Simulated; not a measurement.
# Na on Ag(111): change of the work function, part 3 of 5

How does Na on the fcc site change the work function of Ag(111) as the layer fills?

Plane-wave DFT, LDA, built-in PAW.

So far, work function, upper face (eV): step 2 (the clean slab) 4.82; step 3 (37 atoms, coverage 0.111 ML, cell 3x3) 3.01.

## Step 4: Adsorbate added, k-mesh 6×6×1, coverage 0.25 ML

System of this step: Na/Ag(111). The cell holds 17 atoms: 16 Ag and 1 Na. Its edges and angles: a = 5.784 Å, b = 5.784 Å, c = 27.633 Å, α = 90.0°, β = 90.0°, γ = 60.0°. Vacuum lies along c.

Another coverage, to see how the dipoles act on each other as their distance changes.

input.yaml

```yaml
crystal:
  lattice:
    - [5.7841334702, 1.0e-10, 0.0]
    - [2.892066735, 5.0092065241, 0.0]
    - [0.0, 0.0, 27.6332803852]
  atoms:
    - { symbol: Ag, position: [0.0, 0.0, 0.3256942308] }
    - { symbol: Ag, position: [0.1666666667, 0.1666666667, 0.411147806] }
    - { symbol: Ag, position: [0.3333333333, 0.3333333333, 0.4917985501] }
    - { symbol: Ag, position: [0.0, 0.0, 0.5727496969] }
    - { symbol: Ag, position: [0.0, 0.5, 0.3256942308] }
    - { symbol: Ag, position: [0.1666666667, 0.6666666667, 0.411147806] }
    - { symbol: Ag, position: [0.3333333333, 0.8333333333, 0.4917985501] }
    - { symbol: Ag, position: [0.0, 0.5, 0.5727496969] }
    - { symbol: Ag, position: [0.5, 0.0, 0.3256942308] }
    - { symbol: Ag, position: [0.6666666667, 0.1666666667, 0.411147806] }
    - { symbol: Ag, position: [0.8333333333, 0.3333333333, 0.4917985501] }
    - { symbol: Ag, position: [0.5, 0.0, 0.5727496969] }
    - { symbol: Ag, position: [0.5, 0.5, 0.3256942308] }
    - { symbol: Ag, position: [0.6666666667, 0.6666666667, 0.411147806] }
    - { symbol: Ag, position: [0.8333333333, 0.8333333333, 0.4917985501] }
    - { symbol: Ag, position: [0.5, 0.5, 0.5727496969] }
    - { symbol: Na, position: [0.1666666667, 0.1666666667, 0.6743057692] }
kpoints:
  mp_grid: { grid: [6, 6, 1] }
hamiltonian:
  xc: lda
scf:
  occupations: { method: fermi_dirac, width: 0.1 }
  convergence: { dr2_threshold: 1.0e-08 }
efield:
  axis: 3
  dipole_correction: true
  ramp_position: 0.97
  ramp_width: 0.06
relax:
  f_tol: 0.02
  max_steps: 60
  constraints: [{ sites: [0, 1, 4, 5, 8, 9, 12, 13] }]
output:
  bader: true
  dos: { projected: true, e_range: [-8, 4] }
  write_potential: true
  write_density: true
  volumetric_format: npy
  elf: true
```

Command:

```
dft run input.yaml --threads 4 --pin off --max-ram 12288MiB --backend cpu --events-out ev --progress --plain --runs-dir out
```

Numbers of over 12 decimals in the logs are rounded to 6 here.

Output:

```text
[...]
Crystal: 17 atoms, lattice volume = 800.644 Å³
Basis set: ecut = 420 eV, 15669 PW (Γ)
Bands: 188, of which v1, the nominal top of the filled ones, is band 157 counted from 1 (156 counted from 0)
Symmetry: 6 space group operations
[...]
k-points: 7 of 36 (time reversal used)
[...]
SCF iter   1: F=—  HF=-120793.280097 eV  |F-HF|=—  |Δ(HF+E_count)|=         —  Δρ=8.31e-3  dr2=2.13e0  ethr=1.77e-3  p=0.556 e·Å  D=1.26e-1 V/Å  ΔV_dip=-3.48 eV  dr2_dipole=1.35e0  V_vac-E_F(+/−)=1.43/4.91 eV  ⟨swp⟩=6.4  Hψ=5152  notcnv=0  defer=71
[...]
SCF iter  12: F=-120793.057290 eV  HF=-120793.057290 eV  |F-HF|=1.46e-11  |Δ(HF+E_count)|=   1.07e-8  Δρ=4.84e-7  dr2=3.74e-9  ethr=3.19e-12  p=0.427 e·Å  D=9.65e-2 V/Å  ΔV_dip=-2.67 eV  dr2_dipole=7.05e-11  V_vac-E_F(+/−)=2.13/4.80 eV  ⟨swp⟩=14.4  Hψ=9068  notcnv=0
SCF 1 converged in 12 iterations: F = -120793.057290 eV  dr2 = 3.74e-9
[...]
relax step   1: F+E_penalty+E_count = -120793.05728957 eV  Δ(F+E_penalty+E_count) = +0.000e0 eV  max|allowed force component| = 6.984e-1 eV/Å  Δτ_max = 0.0000 Å  (12 SCF iters, accepted)
[...]
SCF iter   9: F=-120793.146949 eV  HF=-120793.146949 eV  |F-HF|=2.04e-10  |Δ(HF+E_count)|=   4.87e-9  Δρ=5.09e-7  dr2=2.54e-9  ethr=3.19e-12  p=0.435 e·Å  D=9.83e-2 V/Å  ΔV_dip=-2.72 eV  dr2_dipole=2.56e-10  V_vac-E_F(+/−)=2.08/4.79 eV  ⟨swp⟩=12.1  Hψ=8529  notcnv=0
SCF 2 converged in 9 iterations: F = -120793.146949 eV  dr2 = 2.54e-9
relax step   2: F+E_penalty+E_count = -120793.14694919 eV  Δ(F+E_penalty+E_count) = -8.966e-2 eV  max|allowed force component| = 6.128e-1 eV/Å  Δτ_max = 0.1230 Å  (9 SCF iters, accepted)
SCF iter   1: F=—  HF=-120793.251208 eV  |F-HF|=—  |Δ(HF+E_count)|=         —  Δρ=9.41e-4  dr2=1.54e-2  ethr=7.63e-5  p=0.435 e·Å  D=9.83e-2 V/Å  ΔV_dip=-2.72 eV  dr2_dipole=1.81e-3  V_vac-E_F(+/−)=2.08/4.79 eV  ⟨swp⟩=5.9  Hψ=3096  notcnv=0  defer=100
[...]
SCF iter   9: F=-120793.250079 eV  HF=-120793.250079 eV  |F-HF|=5.53e-10  |Δ(HF+E_count)|=   6.49e-9  Δρ=5.13e-7  dr2=4.06e-9  ethr=3.19e-12  p=0.437 e·Å  D=9.88e-2 V/Å  ΔV_dip=-2.73 eV  dr2_dipole=6.28e-10  V_vac-E_F(+/−)=2.05/4.78 eV  ⟨swp⟩=13.0  Hψ=8453  notcnv=0
SCF 3 converged in 9 iterations: F = -120793.250079 eV  dr2 = 4.06e-9
relax step   3: F+E_penalty+E_count = -120793.25007902 eV  Δ(F+E_penalty+E_count) = -1.031e-1 eV  max|allowed force component| = 2.858e-1 eV/Å  Δτ_max = 0.1973 Å  (9 SCF iters, accepted)
[...]
relax step   4: F+E_penalty+E_count = -120793.27301173 eV  Δ(F+E_penalty+E_count) = -2.293e-2 eV  max|allowed force component| = 9.922e-2 eV/Å  Δτ_max = 0.1944 Å  (10 SCF iters, accepted)
SCF iter   1: F=—  HF=-120793.274419 eV  |F-HF|=—  |Δ(HF+E_count)|=         —  Δρ=1.87e-4  dr2=6.61e-4  ethr=1.01e-6  p=0.426 e·Å  D=9.63e-2 V/Å  ΔV_dip=-2.66 eV  dr2_dipole=2.26e-4  V_vac-E_F(+/−)=2.10/4.76 eV  ⟨swp⟩=3.6  Hψ=3160  notcnv=0  defer=116
[...]
SCF iter   7: F=-120793.274991 eV  HF=-120793.274991 eV  |F-HF|=2.18e-9  |Δ(HF+E_count)|=   9.78e-9  Δρ=8.33e-7  dr2=9.29e-9  ethr=3.19e-12  p=0.429 e·Å  D=9.69e-2 V/Å  ΔV_dip=-2.68 eV  dr2_dipole=4.31e-11  V_vac-E_F(+/−)=2.09/4.77 eV  ⟨swp⟩=11.0  Hψ=9438  notcnv=0
SCF 5 converged in 7 iterations: F = -120793.274991 eV  dr2 = 9.29e-9
relax step   5: F+E_penalty+E_count = -120793.27499061 eV  Δ(F+E_penalty+E_count) = -1.979e-3 eV  max|allowed force component| = 1.372e-2 eV/Å  Δτ_max = 0.0236 Å  (7 SCF iters, accepted)
[...]
SCF converged after 7 iterations
Free energy (F): -120793.274991 eV
[...]
Internal energy: -120793.095543 eV  (E = F + TS)
E sigma→0 (E₀):  -120793.185267 eV
Entropy (-TS):   -0.179447 eV (-10.556 meV/atom)
Fermi energy:    3.823816 eV
Dipole field:    D = 0.096863 V/Å  (p = 0.428585 e·Å, saw-weighted, corrected)
Work function:   Φ+ = 2.0900 eV   Φ− = 4.7666 eV
[...]
--- Forces (eV/Å), atoms counted from 1 ---
  atom   1  Ag    -0.00511746    -0.00295457     0.37552414
  atom   2  Ag     0.00000000    -0.00000000    -0.31271437
  atom   3  Ag    -0.00117419    -0.00067792     0.00132790
  atom   4  Ag     0.00035811     0.00020676    -0.00429732
  atom   5  Ag    -0.00000000     0.00590913     0.37552414
  atom   6  Ag     0.01670824    -0.00964651    -0.39568997
  atom   7  Ag    -0.00000000     0.00135583     0.00132790
  atom   8  Ag     0.00000000    -0.00041351    -0.00429732
  atom   9  Ag     0.00511746    -0.00295457     0.37552414
  atom  10  Ag    -0.00000000     0.01929301    -0.39568997
  atom  11  Ag     0.00117419    -0.00067792     0.00132790
  atom  12  Ag    -0.00035811     0.00020676    -0.00429732
  atom  13  Ag     0.00000000    -0.00000000     0.37471860
  atom  14  Ag    -0.01670824    -0.00964651    -0.39568997
  atom  15  Ag    -0.00000000     0.00000000    -0.00843119
  atom  16  Ag    -0.00000000     0.00000000     0.00193381
  atom  17  Na    -0.00000000     0.00000000     0.01371589
  max |Σ_I F_I| component: 1.83e-4 eV/Å
--- Band table (eV; the first three rows and the last of 7) ---
  k-point 0: bands = [... 153 lower, 3.6755, 3.6760, 3.6760, 4.4929, 4.5260, 4.5260, 4.7895, 4.9926, ... 27 higher]
  k-point 1: bands = [... 153 lower, 3.0439, 3.5008, 3.5045, 3.9689, 4.2076, 4.2235, 4.4499, 5.0063, ... 27 higher]
  k-point 2: bands = [... 153 lower, 3.1570, 3.3031, 3.3458, 3.3540, 4.0880, 4.0880, 4.7467, 5.3528, ... 27 higher]
  k-point 6: bands = [... 153 lower, 1.2435, 2.6831, 2.7561, 2.7719, 4.6470, 4.8324, 4.8901, 5.8931, ... 27 higher]
--- Relaxed structure (5 steps of the walk, 5 accepted, 0 SCFs on fresh bases) ---
  F+E_penalty+E_count = -120793.27499061 eV   max|allowed force component| = 1.372e-2 eV/Å
  atoms:
[...]
- { symbol: Ag, position: [0.166667, 0.166667, 0.411147806] }
    - { symbol: Ag, position: [0.334168, 0.334168, 0.492171] }
    - { symbol: Ag, position: [-0.00180685, -0.00180685, 0.572924] }
    - { symbol: Ag, position: [0.0, 0.500000, 0.325694] }
    - { symbol: Ag, position: [0.166667, 0.666667, 0.411147806] }
    - { symbol: Ag, position: [0.334168, 0.831663, 0.492171] }
    - { symbol: Ag, position: [-0.00180685, 0.503614, 0.572924] }
    - { symbol: Ag, position: [0.5, -1.795949010166454e-17, 0.325694] }
    - { symbol: Ag, position: [0.666667, 0.166667, 0.411147806] }
    - { symbol: Ag, position: [0.831663, 0.334168, 0.492171] }
    - { symbol: Ag, position: [0.503614, -0.00180685, 0.572924] }
    - { symbol: Ag, position: [0.500000, 0.500000, 0.325694] }
    - { symbol: Ag, position: [0.666667, 0.666667, 0.411147806] }
    - { symbol: Ag, position: [0.833333, 0.833333, 0.491493] }
    - { symbol: Ag, position: [0.500000, 0.500000, 0.575574] }
    - { symbol: Na, position: [0.166667, 0.166667, 0.656531] }
--- Bader charges: 17 sites ---
  site symbol  charge [e]  shift [e]
     0     Ag     -0.0183     0.0000
     1     Ag      0.0180     0.0000
     2     Ag      0.0118     0.0000
     3     Ag     -0.1964     0.0000
     4     Ag     -0.0182     0.0000
     5     Ag      0.0148     0.0000
     6     Ag      0.0118     0.0000
     7     Ag     -0.1964     0.0000
     8     Ag     -0.0182     0.0000
     9     Ag      0.0148     0.0000
    10     Ag      0.0118     0.0000
    11     Ag     -0.1964     0.0000
    12     Ag     -0.0204     0.0000
    13     Ag      0.0148     0.0000
    14     Ag      0.0055     0.0000
    15     Ag     -0.1212     0.0000
    16     Na      0.6822     0.0000
  estimated error of the sums over rays = 2.8e-4 e
```

Elapsed: 2.8 min, on 4 threads of Arm Neoverse V2, shared host; peak memory 3.3 GiB.

Step by step:

```csv
step,energy less that of the first step (eV),largest force component (eV/Å)
1,0.0000,0.6984
2,-0.0897,0.6129
3,-0.1928,0.2858
4,-0.2157,0.0992
5,-0.2177,0.0137
```

The run keeps the 6 symmetry operations that it works with, so distortions that break them were not tested.

The atoms that moved most (Å):

```csv
atom,dx,dy,dz,length
Na17,0.000,0.000,-0.491,0.491
Ag16,0.000,0.000,0.078,0.078
Ag4,-0.016,-0.009,0.005,0.019
Ag12,0.016,-0.009,0.005,0.019
Ag8,0.000,0.018,0.005,0.019
Ag11,-0.007,0.004,0.010,0.013
Ag3,0.007,0.004,0.010,0.013
Ag7,0.000,-0.008,0.010,0.013
```

Numbers from this step:

| Property | Result |
| --- | --- |
| energy at zero smearing | -120793.1853 eV |
| work function, upper face | 2.090 eV |
| work function, lower face | 4.767 eV |
| dipole along the normal | 0.4286 e·Å |
| step between the vacuum levels | -2.677 eV |

Running mean over 2.361 Å of the planar mean; the ramp of the sawtooth is left out. Electron's electrostatic potential energy less the Fermi level against z:

z (Å), electron's electrostatic potential energy less the Fermi level (eV) and a bar from the least value:
```
      3.5       4.77 ##############################
      4.0       4.77 ##############################
      4.5       4.77 ##############################
      5.0       4.76 ##############################
      5.5       4.75 ##############################
      6.0       4.70 ##############################
      6.5       4.52 #############################
      7.0       3.81 ############################
      7.5       1.51 #####################
      8.0      -1.99 ############
      8.5      -4.73 #####
      9.0      -5.63 ###
      9.5      -5.78 ##
     10.0      -5.81 ##
     10.5      -5.83 ##
     11.0      -5.87 ##
     11.5      -6.02 ##
     12.0      -6.47 #
     12.5      -6.71 
     13.0      -6.44 #
     13.5      -6.05 ##
     14.0      -6.21 #
     14.5      -6.54 
     15.0      -6.51 #
     15.5      -6.11 ##
     16.0      -5.72 ###
     16.5      -4.62 #####
     17.0      -2.37 ###########
     17.5      -0.05 #################
     18.0       1.04 ####################
     18.5       1.01 ####################
     19.0       1.05 ####################
     19.5       1.53 ######################
     20.0       1.89 ######################
     20.5       2.00 #######################
     21.0       2.05 #######################
     21.5       2.07 #######################
     22.0       2.08 #######################
     22.5       2.09 #######################
     23.0       2.09 #######################
     23.5       2.09 #######################
     24.0       2.09 #######################
```

The density of states has structure finer than the step of the table below, so its rows give means over 0.25 eV, whole bins alone (the curve runs from -8 to 1.98 eV). Peaks (eV: height): -5.620: 72.8, -4.810: 76.3, -4.600: 85.2, -4.300: 67.2, -3.430: 74.4, -3.070: 101, -3.010: 82.8.

Table of density of states by energy, zero at the Fermi level; means over each step:

```csv
energy (eV),density of states (states/eV a cell)
-7.75,0.396
-7.50,1.14
-7.25,1.27
-7.00,1.41
-6.75,2.59
-6.50,8.83
-6.25,33.0
-6.00,44.9
-5.75,32.9
-5.50,45.5
-5.25,29.5
-5.00,37.4
-4.75,62.5
-4.50,49.1
-4.25,45.5
-4.00,46.6
-3.75,47.8
-3.50,56.3
-3.25,41.1
-3.00,61.6
-2.75,12.1
-2.50,3.73
-2.25,3.03
-2.00,4.78
-1.75,3.41
-1.50,2.76
-1.25,4.34
-1.00,5.45
-0.75,5.49
-0.50,4.29
-0.25,3.34
0.00,3.76
0.25,9.14
0.50,4.91
0.75,4.12
1.00,5.67
1.25,5.01
1.50,11.0
1.75,5.70
```

Projected DOS per atom over height of the atomic layer and energy from the Fermi level. Layers: Ag4 Ag4 Ag4 Ag4 Na from below.

Ten even steps from '_' (0.00 states/eV) to '@' (4.11 states/eV), each cell a mean:
```
________..
__________
________..
________..
________..
__________
__________
__________
__________
__________
--====::__
%%######__
@@++**%%__
@@++==%%__
%%%%##@@__
==++**++__
****==**__
::##%%==__
__--==..__
__________
__________
__________
```
Columns: height of the atomic layer (Å) from 9 to 18.1; rows upwards: energy from the Fermi level (eV) from -7.96 to 1.95.

ELF in the ca plane at fractional y = 0.167, with atoms of Ag and Na within 0.2 Å of it. It is the smooth field of the valence electrons, not physical close to the nuclei.

Values, 8 rows by 16 columns, each cell a mean:
```
0.30 0.17 0.18 0.18 0.31 0.22 0.26 0.28 0.20 0.07 0.08 0.13 0.04 0.01 0.00 0.00
0.21 0.20 0.41 0.22 0.22 0.18 0.19 0.21 0.20 0.17 0.12 0.05 0.01 0.00 0.00 0.00
0.19 0.29 0.72 0.32 0.19 0.16 0.17 0.20 0.18 0.12 0.07 0.03 0.01 0.00 0.00 0.00
0.21 0.21 0.44 0.23 0.21 0.18 0.19 0.21 0.20 0.17 0.11 0.05 0.01 0.00 0.00 0.00
0.30 0.17 0.18 0.18 0.31 0.22 0.26 0.28 0.20 0.08 0.09 0.13 0.04 0.01 0.00 0.00
0.21 0.20 0.41 0.22 0.21 0.18 0.19 0.22 0.15 0.35 0.05 0.16 0.09 0.01 0.00 0.00
0.19 0.29 0.72 0.32 0.19 0.16 0.17 0.23 0.27 0.46 0.15 0.14 0.12 0.02 0.00 0.00
0.20 0.21 0.44 0.23 0.20 0.18 0.19 0.22 0.15 0.38 0.06 0.16 0.09 0.01 0.00 0.00
```
Columns run along c (16.0 Å, from fractional 0.33 to 0.91 of the cell), rows up along a (5.8 Å). Atoms in or near the plane, at fractional coordinates: Ag at (0.41, 0.17), Ag at (0.41, 0.67), Na at (0.66, 0.17).

Electrostatic potential energy in the ca plane at fractional y = 0.167, with atoms of Ag and Na within 0.2 Å of it. With pseudopotentials it is smooth inside the atoms' cores, unlike the true potential.

Ten even steps from '0' (-30 eV) to '9' (7 eV), each cell a mean:
```
45899988999744688754689999899999999999999999
45899988999744688754689999999999999999999999
67898644689876899877899999999999999999999999
89986200269988999999999999999999999999999999
99984000058999999999999999999999999999999999
99985000159999999999999999999999999999999999
78997422479888899988899999999999999999999999
56899877899755789865689999999999999999999999
35899999999744688754589999999999999999999999
56899877899755789865789988889999999999999999
88997412479888899988899864578999999999999999
99985000159999999999999710048899999999999999
99984000058999999999998600037899999999999999
89986200269999999999999731168899999999999999
67898644689877899877799887788999999999999999
```
Columns run along c (16.0 Å, from fractional 0.33 to 0.91 of the cell; values clipped at the 3rd and 97th percentile), rows up along a (5.8 Å). Atoms in or near the plane, at fractional coordinates: Ag at (0.41, 0.17), Ag at (0.41, 0.67), Na at (0.66, 0.17).

Valence density in the ca plane at fractional y = 0.167, with atoms of Ag and Na within 0.2 Å of it. It is the smooth field of the valence electrons, not physical close to the nuclei.

Ten steps, logarithmic in the rise over the least value, from '0' (0 e/Å³) to '9' (17 e/Å³), each cell a mean:
```
43211122111344322244321000000000000000000000
43211122111344322244321000000000000000000000
32112344321233211223210000000000000000000000
11113688631111111111110000000000000000000000
11124899742111111111110000000000000000000000
11114799741111111111110000000000000000000000
22112566521222211122210000000000000000000000
43211233211234321234321000000000000000000000
44211111111344322244321000000000000000000000
43211233211234321233321000000000000000000000
22112566521222211122211135410000000000000000
11114799741111111111111279840000000000000000
11124899842111111111111389951000000000000000
21113688631111111111111157620000000000000000
32212344321233211223211012100000000000000000
```
Columns run along c (16.0 Å, from fractional 0.33 to 0.91 of the cell), rows up along a (5.8 Å). Atoms in or near the plane, at fractional coordinates: Ag at (0.41, 0.17), Ag at (0.41, 0.67), Na at (0.66, 0.17).

The relaxation took 5 steps and lowered the energy by 0.22 eV; the largest force on the free atoms ends at 0.014 eV/Å.

By hand: a sheet of dipoles makes a step −p/(ε₀A) in the electron's potential. With e/ε₀ = 180.95 V·Å, p = 0.4286 e·Å and A = 28.97 Å², that is −180.95 × (0.4286) / 28.97 = -2.677 eV, and the two vacuum levels of the run differ by -2.677 eV.

The covered face has 2.09 eV, -2.73 eV against the clean one; the bare back face has moved by -0.11 eV, a measure of how thin the slab is.

## Step 5: Work function against coverage

This step: plane-wave DFT, LDA, built-in PAW; work function against coverage.

The runs are now put side by side.

This step gave:

```
work function of the clean face     : 4.821 eV
largest change of the work function : -2.731 eV
```

The work function of the covered face by coverage:

```csv
coverage (adsorbates/nm²),work function of the covered face (eV)
0.00,4.82
1.53,3.01
3.45,2.09
```

The dipole per adsorbate comes from the change of the cell's dipole. Coverage, by row:

```csv
coverage (1/nm²),coverage (ML),work function (eV),change (eV),"dipole per adsorbate, positive end outwards (debye)",mean height of the added atoms over the highest substrate atom (Å)
1.534,0.1111,3.01,-1.81,2.982,2.319
3.451,0.25,2.09,-2.731,2.017,2.237
```

(Continued in part 4 of 5.)

[Logs are printed without paths, hosts, clocks, repeated set-up lines and the standing remarks that a program may print on its own settings, such as how far it seeks lower states.]

[Hosts, paths, dates, database ids (printed as entryN), source tags and the programs' standing remarks are cut or masked in the printed files.]

[Maps of the electrostatic potential energy from the program leave out the sawtooth potential of an applied field or a dipole correction, so their vacuum need not be flat; planar profiles and work functions include it.]

[The density of states shown here was stored with 400 of the rows of the run's finer table, so its peaks can read low, often by over a quarter, or be missed, and its means over a window can be off by a tenth or more.]
